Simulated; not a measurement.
Computed results, one entry a study.

```
LiTi2 (built on the sites of a database entry of Zr2Cu): relaxing the cell for a
1.0
    -1.37698    1.37698    7.02034
     1.37698   -1.37698    7.02034
     1.37698    1.37698   -7.02034
Ti Li
2 1
Direct
  0.31759 0.31759 0.00000
  0.68241 0.68241 0.00000
  0.00000 0.00000 0.00000
# method: DFT PBEsol, scalar-relativistic, plane waves, PAW
# program: unnamed code
# settings of one run: cutoff 420 eV, 24×24×24 k-mesh, Methfessel-Paxton occupations, smearing width 0.2 eV
# cost: 4 runs, 62 s in all on 8 threads of Arm Neoverse V2, shared host (the runs of this entry)
# notes: The structure was built from a prototype and need not be the compound’s stable phase. The runs are without spin polarisation, although the cell has an odd electron count. The starting cell was built on a prototype and not taken from a measurement, so the phase need not exist.
# space group after relaxation (within 0.01 Å): I4/mmm
# lattice constant a: 2.754 Å
# lattice constant b: 2.754 Å
# lattice constant c: 14.041 Å
# volume per atom: 17.7 Å³
```

[Logs are printed without paths, hosts, clocks, repeated set-up lines and the standing remarks that a program may print on its own settings, such as how far it seeks lower states.]

[Hosts, paths, dates, database ids (printed as entryN), source tags and the programs' standing remarks are cut or masked in the printed files.]
